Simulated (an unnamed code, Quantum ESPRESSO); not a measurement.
## LaP (invented, zincblende type): band edges in two programs

Aim: do two plane-wave programs agree on the gap, masses and deformation potentials of LaP (invented, zincblende type)?

Main program and level: Quantum ESPRESSO 7.5 and the unnamed code; DFT PBE, scalar-relativistic, plane waves, SSSP efficiency pseudopotentials, in the first sound run; inputs show where later runs differ.

### Step 1. Starting point

Symmetry: F-43m, No. 216, cubic system. Conventional cell: a = 6.628 Å, b = 6.628 Å, c = 6.628 Å, α = 90.00°, β = 90.00°, γ = 90.00°. La has 4 P at 2.87 Å nearest. Nearest to P lie 4 La at 2.87 Å. Farther neighbours are not listed.

### Step 2. Ground state, Quantum ESPRESSO

The self-consistent density of the unstrained cell, on which its band runs build.

scf.in

```
&control
   calculation = 'scf'
   prefix = 'x'
   outdir = './tmp'
   pseudo_dir = './pseudo'
   tprnfor = .true.
   tstress = .true.
/
&system
   ibrav = 0
   nat = 2
   ntyp = 2
   ecutwfc = 45.0
   ecutrho = 360.0
   occupations = 'fixed'
   nbnd = 10
/
&electrons
   conv_thr = 1.0d-12
   mixing_beta = 0.7
   electron_maxstep = 100
/
ATOMIC_SPECIES
 La    138.9055  La.upf
 P      30.9738  P.upf
CELL_PARAMETERS angstrom
     0.000000000    3.314204307    3.314204307
     3.314204307    0.000000000    3.314204307
     3.314204307    3.314204307    0.000000000
ATOMIC_POSITIONS crystal
 La     0.000000000   0.000000000   0.000000000
 P      0.250000000   0.250000000   0.250000000
K_POINTS automatic
 6 6 6 0 0 0
```

Command:

```bash
$ OMP_NUM_THREADS=1 mpirun -n 4 pw.x -nk 4 -in scf.in > scf.out
```

Output:

```text
Program PWSCF v.7.5

     This program is part of the open-source Quantum ESPRESSO suite
     for quantum simulation of materials; please cite
         "P. Giannozzi et al., J. Phys.:Condens. Matter 21 395502 (2009);
         "P. Giannozzi et al., J. Phys.:Condens. Matter 29 465901 (2017);
         "P. Giannozzi et al., J. Chem. Phys. 152 154105 (2020);
     in publications or presentations arising from this work. More details at

     file La.upf: wavefunction(s)  6S 0P 5D 0D 4F 0F renormalized
     Message from routine setup:
     using ibrav=0 with symmetry is DISCOURAGED, use correct ibrav instead

     G-vector sticks info
     --------------------
     sticks:   dense  smooth     PW     G-vecs:    dense   smooth      PW
     Sum        1945     967    295                56833    19987    3287

     Using Slab Decomposition

     bravais-lattice index     =            0
     lattice parameter (alat)  =       8.8571  a.u.
     unit-cell volume          =     491.3200 (a.u.)^3
     number of atoms/cell      =            2
     number of atomic types    =            2
     number of electrons       =        16.00
     number of Kohn-Sham states=           10
     kinetic-energy cutoff     =      45.0000  Ry
     charge density cutoff     =     360.0000  Ry
     scf convergence threshold =      1.0E-12
     mixing beta               =       0.7000
     number of iterations used =            8  plain     mixing
     Exchange-correlation= PBE
                           (   1   4   3   4   0   0   0)

     celldm(1)=   8.857133  celldm(2)=   0.000000  celldm(3)=   0.000000
     celldm(4)=   0.000000  celldm(5)=   0.000000  celldm(6)=   0.000000

     crystal axes: (cart. coord. in units of alat)
               a(1) = (   0.000000   0.707107   0.707107 )
               a(2) = (   0.707107   0.000000   0.707107 )
               a(3) = (   0.707107   0.707107   0.000000 )

     reciprocal axes: (cart. coord. in units 2 pi/alat)
               b(1) = ( -0.707107  0.707107  0.707107 )
               b(2) = (  0.707107 -0.707107  0.707107 )
               b(3) = (  0.707107  0.707107 -0.707107 )

     PseudoPot. # 1 for La read from file:
     ./pseudo/La.upf
     Pseudo is Projector augmented-wave + core cor, Zval = 11.0
     Shape of augmentation charge: BESSEL
     Using radial grid of 1101 points,  8 beta functions with:
                l(1) =   0
                l(2) =   0
                l(3) =   1
                l(4) =   1
                l(5) =   2
                l(6) =   2
                l(7) =   3
                l(8) =   3
     Q(r) pseudized with 0 coefficients

     PseudoPot. # 2 for P  read from file:
     ./pseudo/P.upf
     Pseudo is Ultrasoft + core correction, Zval =  5.0
     Using radial grid of 1147 points,  6 beta functions with:
                l(1) =   0
                l(2) =   0
                l(3) =   1
                l(4) =   1
                l(5) =   2
                l(6) =   2
     Q(r) pseudized with 0 coefficients

     atomic species   valence    mass     pseudopotential
     La               11.00   138.90550     La( 1.00)
     P                 5.00    30.97380     P ( 1.00)

     24 Sym. Ops. (no inversion) found

   Cartesian axes

     site n.     atom                  positions (alat units)
         1        La     tau(   1) = (   0.0000000   0.0000000   0.0000000  )
         2        P      tau(   2) = (   0.3535534   0.3535534   0.3535534  )

     number of k points=    16
                       cart. coord. in units 2pi/alat
        k(    1) = (   0.0000000   0.0000000   0.0000000), wk =   0.0092593
        k(    2) = (   0.1178511   0.1178511  -0.1178511), wk =   0.0740741
        k(    3) = (   0.2357023   0.2357023  -0.2357023), wk =   0.0740741
        k(    4) = (  -0.3535534  -0.3535534   0.3535534), wk =   0.0370370
        k(    5) = (   0.2357023   0.0000000  -0.0000000), wk =   0.0555556
        k(    6) = (   0.3535534   0.1178511  -0.1178511), wk =   0.2222222
        k(    7) = (  -0.2357023  -0.4714045   0.4714045), wk =   0.2222222
        k(    8) = (  -0.1178511  -0.3535534   0.3535534), wk =   0.2222222
        k(    9) = (   0.0000000  -0.2357023   0.2357023), wk =   0.1111111
        k(   10) = (   0.4714045   0.0000000  -0.0000000), wk =   0.0555556
        k(   11) = (  -0.1178511  -0.5892557   0.5892557), wk =   0.2222222
        k(   12) = (  -0.0000000  -0.4714045   0.4714045), wk =   0.1111111
        k(   13) = (  -0.7071068   0.0000000   0.0000000), wk =   0.0277778
        k(   14) = (  -0.2357023  -0.4714045   0.7071068), wk =   0.2222222
        k(   15) = (  -0.1178511  -0.3535534   0.5892557), wk =   0.2222222
        k(   16) = (  -0.7071068   0.2357023   0.0000000), wk =   0.1111111

     Dense  grid:    56833 G-vectors     FFT dimensions: (  54,  54,  54)

     Smooth grid:    19987 G-vectors     FFT dimensions: (  40,  40,  40)

     Initial potential from superposition of free atoms

     starting charge      15.9913, renormalised to      16.0000

     negative rho (up, down):  3.651E-05 0.000E+00
     Starting wfcs are   36 randomized atomic wfcs
     Checking if some PAW data can be deallocated...

     per-process dynamical memory:    52.4 Mb

     Self-consistent Calculation

     iteration #  1     ecut=    45.00 Ry     beta= 0.70
     Davidson diagonalization with overlap
     ethr =  1.00E-02,  avg # of iterations =  1.6

     negative rho (up, down):  1.072E-04 0.000E+00

     total energy              =    -472.34194670 Ry
     estimated scf accuracy    <       0.23826968 Ry

     iteration #  2     ecut=    45.00 Ry     beta= 0.70
     Davidson diagonalization with overlap
     ethr =  1.49E-03,  avg # of iterations =  4.8

     negative rho (up, down):  3.279E-05 0.000E+00

     total energy              =    -472.40568167 Ry
     estimated scf accuracy    <       0.14121148 Ry

     iteration #  3     ecut=    45.00 Ry     beta= 0.70
     Davidson diagonalization with overlap
     ethr =  8.83E-04,  avg # of iterations =  2.9

     negative rho (up, down):  3.071E-05 0.000E+00

     total energy              =    -472.41993192 Ry
     estimated scf accuracy    <       0.01256756 Ry

     iteration #  4     ecut=    45.00 Ry     beta= 0.70
     Davidson diagonalization with overlap
     ethr =  7.85E-05,  avg # of iterations =  9.8

     negative rho (up, down):  6.316E-05 0.000E+00

     total energy              =    -472.42739415 Ry
     estimated scf accuracy    <       0.03607645 Ry

     iteration #  5     ecut=    45.00 Ry     beta= 0.70
     Davidson diagonalization with overlap
     ethr =  7.85E-05,  avg # of iterations =  6.4

[...]
total energy              =    -472.44027086 Ry
     estimated scf accuracy    <       0.00001412 Ry

     iteration # 12     ecut=    45.00 Ry     beta= 0.70
     Davidson diagonalization with overlap
     ethr =  8.82E-08,  avg # of iterations =  1.6

     negative rho (up, down):  6.726E-05 0.000E+00

     total energy              =    -472.44025649 Ry
     estimated scf accuracy    <       0.00002213 Ry

     iteration # 13     ecut=    45.00 Ry     beta= 0.70
     Davidson diagonalization with overlap
     ethr =  8.82E-08,  avg # of iterations =  5.8

     negative rho (up, down):  7.069E-05 0.000E+00

     total energy              =    -472.44028063 Ry
     estimated scf accuracy    <       0.00000983 Ry

     iteration # 14     ecut=    45.00 Ry     beta= 0.70
     Davidson diagonalization with overlap
     ethr =  6.14E-08,  avg # of iterations =  4.6

     negative rho (up, down):  7.417E-05 0.000E+00

     total energy              =    -472.44030462 Ry
     estimated scf accuracy    <       0.00006103 Ry

     iteration # 15     ecut=    45.00 Ry     beta= 0.70
     Davidson diagonalization with overlap
     ethr =  6.14E-08,  avg # of iterations =  4.1

     negative rho (up, down):  7.075E-05 0.000E+00

     total energy              =    -472.44029060 Ry
     estimated scf accuracy    <       0.00012909 Ry

     iteration # 16     ecut=    45.00 Ry     beta= 0.70
     Davidson diagonalization with overlap
     ethr =  6.14E-08,  avg # of iterations =  1.6

[...]
total energy              =    -472.44029344 Ry
     estimated scf accuracy    <       0.00009858 Ry

[...]
total energy              =    -472.44026764 Ry
[...]
iteration # 32     ecut=    45.00 Ry     beta= 0.70
     Davidson diagonalization with overlap
     ethr =  2.53E-12,  avg # of iterations =  1.8

[...]
total energy              =    -472.44026764 Ry
     estimated scf accuracy    <          1.3E-10 Ry

     iteration # 33     ecut=    45.00 Ry     beta= 0.70
     Davidson diagonalization with overlap
     ethr =  8.37E-13,  avg # of iterations =  6.4

[...]
total energy              =    -472.44026764 Ry
     estimated scf accuracy    <          5.2E-10 Ry

     iteration # 34     ecut=    45.00 Ry     beta= 0.70
     Davidson diagonalization with overlap
     ethr =  8.37E-13,  avg # of iterations =  2.8

     negative rho (up, down):  8.811E-05 0.000E+00

     total energy              =    -472.44026764 Ry
     estimated scf accuracy    <          1.7E-10 Ry

     iteration # 35     ecut=    45.00 Ry     beta= 0.70
     Davidson diagonalization with overlap
     ethr =  8.37E-13,  avg # of iterations =  1.0

     negative rho (up, down):  8.809E-05 0.000E+00

     total energy              =    -472.44026764 Ry
     estimated scf accuracy    <          1.4E-10 Ry

     iteration # 36     ecut=    45.00 Ry     beta= 0.70
     Davidson diagonalization with overlap
     ethr =  8.37E-13,  avg # of iterations =  1.0

     negative rho (up, down):  8.812E-05 0.000E+00

     total energy              =    -472.44026764 Ry
     estimated scf accuracy    <          1.7E-10 Ry

     iteration # 37     ecut=    45.00 Ry     beta= 0.70
     Davidson diagonalization with overlap
     ethr =  8.37E-13,  avg # of iterations =  3.4

     negative rho (up, down):  8.814E-05 0.000E+00

     total energy              =    -472.44026764 Ry
     estimated scf accuracy    <          3.5E-11 Ry

     iteration # 38     ecut=    45.00 Ry     beta= 0.70
     Davidson diagonalization with overlap
     ethr =  2.18E-13,  avg # of iterations =  4.8

     negative rho (up, down):  8.812E-05 0.000E+00

     total energy              =    -472.44026764 Ry
     estimated scf accuracy    <          4.6E-12 Ry

     iteration # 39     ecut=    45.00 Ry     beta= 0.70
     Davidson diagonalization with overlap
     ethr =  1.00E-13,  avg # of iterations =  2.9

     negative rho (up, down):  8.813E-05 0.000E+00

     End of self-consistent calculation

          k = 0.0000 0.0000 0.0000 (  2445 PWs)   bands (ev):

   -26.1759  -9.8301  -9.8301  -9.8301  -2.6973   4.4589   4.4589   4.4589
     7.4555   8.5537

          k = 0.1179 0.1179-0.1179 (  2535 PWs)   bands (ev):

   -26.1723  -9.9103  -9.8393  -9.8393  -2.5443   4.3132   4.5709   4.5709
     7.8658   8.3859

          k = 0.2357 0.2357-0.2357 (  2497 PWs)   bands (ev):

   -26.1649 -10.0624  -9.8577  -9.8577  -2.2660   4.3729   4.7691   4.7691
     8.1646   8.3257

          k =-0.3536-0.3536 0.3536 (  2512 PWs)   bands (ev):

   -26.1612 -10.1348  -9.8668  -9.8668  -2.1428   4.5931   4.8492   4.8492
     8.1693   8.3942

          k = 0.2357 0.0000-0.0000 (  2541 PWs)   bands (ev):

   -26.1710  -9.9152  -9.8531  -9.8531  -2.4926   4.1372   4.6923   4.6923
     7.8836   8.0723

          k = 0.3536 0.1179-0.1179 (  2514 PWs)   bands (ev):

   -26.1649 -10.0285  -9.8770  -9.8737  -2.2554   4.1019   4.8900   4.9334
     7.7408   8.2800

          k =-0.2357-0.4714 0.4714 (  2496 PWs)   bands (ev):

   -26.1600 -10.1137  -9.9072  -9.8805  -2.0840   4.4482   4.9134   5.0347
     7.8489   8.3232

          k =-0.1179-0.3536 0.3536 (  2497 PWs)   bands (ev):

   -26.1612 -10.0906  -9.9140  -9.8669  -2.1254   4.5310   4.7749   4.9266
     8.0248   8.2069

          k = 0.0000-0.2357 0.2357 (  2511 PWs)   bands (ev):

   -26.1674  -9.9899  -9.8808  -9.8463  -2.3494   4.2498   4.6990   4.7591
     8.1154   8.1244

          k = 0.4714 0.0000-0.0000 (  2494 PWs)   bands (ev):

   -26.1612 -10.0734  -9.8987  -9.8987  -2.1167   3.8427   5.2767   5.2767
     7.2822   8.3722

          k =-0.1179-0.5893 0.5893 (  2500 PWs)   bands (ev):

   -26.1575 -10.1174  -9.9368  -9.9078  -1.9870   3.9973   5.3929   5.4450
     7.3364   8.3107

          k =-0.0000-0.4714 0.4714 (  2512 PWs)   bands (ev):

   -26.1575 -10.0983  -9.9737  -9.8920  -1.9853   4.4182   5.0601   5.2595
     7.3465   8.3129

          k =-0.7071 0.0000 0.0000 (  2498 PWs)   bands (ev):

   -26.1563 -10.1472  -9.9213  -9.9213  -1.9489   3.7922   5.6758   5.6758
     7.3073   8.2850

          k =-0.2357-0.4714 0.7071 (  2492 PWs)   bands (ev):

   -26.1600 -10.0822  -9.9327  -9.8879  -2.0729   4.2189   4.9312   5.2583
     7.6365   8.2327

          k =-0.1179-0.3536 0.5893 (  2494 PWs)   bands (ev):

   -26.1575 -10.1027  -9.9600  -9.9013  -1.9852   4.6167   4.6708   5.4472
     7.3996   8.2705

          k =-0.7071 0.2357 0.0000 (  2520 PWs)   bands (ev):

   -26.1563 -10.1164  -9.9544  -9.9226  -1.9407   4.1893   5.1325   5.6813
     7.2296   8.2508

     highest occupied, lowest unoccupied level (ev):     5.6813    7.2296

!    total energy              =    -472.44026764 Ry
     estimated scf accuracy    <          7.2E-13 Ry

     The total energy is the sum of the following terms:
     one-electron contribution =     -14.42922045 Ry
     hartree contribution      =      13.58141532 Ry
     xc contribution           =     -17.50352048 Ry
     ewald contribution        =     -60.48301642 Ry
     one-center paw contrib.   =    -393.60592562 Ry

     convergence has been achieved in  39 iterations

     negative rho (up, down):  8.813E-05 0.000E+00

     Forces acting on atoms (cartesian axes, Ry/au):

     atom    1 type  1   force =    -0.00000000   -0.00000000   -0.00000000
     atom    2 type  2   force =    -0.00000000   -0.00000000    0.00000000

     Total force =     0.000000     Total SCF correction =     0.000000

     Computing stress (Cartesian axis) and pressure

     negative rho (up, down):  8.813E-05 0.000E+00
          total   stress  (Ry/bohr**3)                   (kbar)     P=       -0.05
  -0.00000033  -0.00000000   0.00000000           -0.05       -0.00        0.00
  -0.00000000  -0.00000033   0.00000000           -0.00       -0.05        0.00
   0.00000000   0.00000000  -0.00000033            0.00        0.00       -0.05

     Writing all to output data dir ./tmp/x.save/ :
     XML data file, charge density, pseudopotentials, collected wavefunctions

   JOB DONE.
```

Wall time 41 s (4 MPI ranks of AMD EPYC 9R14 (Zen 4), shared host); peak memory 0.21 GiB; 2.7 min of CPU time.

Numbers from this step:

```
free energy                  : -6427.8773 eV
energy per atom              : -3213.9387 eV
volume per atom              : 36.40 Å³
pressure                     : -0.005 GPa
gap on the ground-state mesh : 1.548 eV
```

At this level the gap is 1.55 eV on the k-mesh of the self-consistent run, which can miss the band edges.

(Part 1 of 4 ends here.)

[Launcher and loader lines and one remark on files are left out of these logs.]

[Logs are printed without paths, hosts, clocks, repeated set-up lines and the standing remarks that a program may print on its own settings, such as how far it seeks lower states.]

[Hosts, paths, dates, database ids (printed as entryN), source tags and the programs' standing remarks are cut or masked in the printed files.]
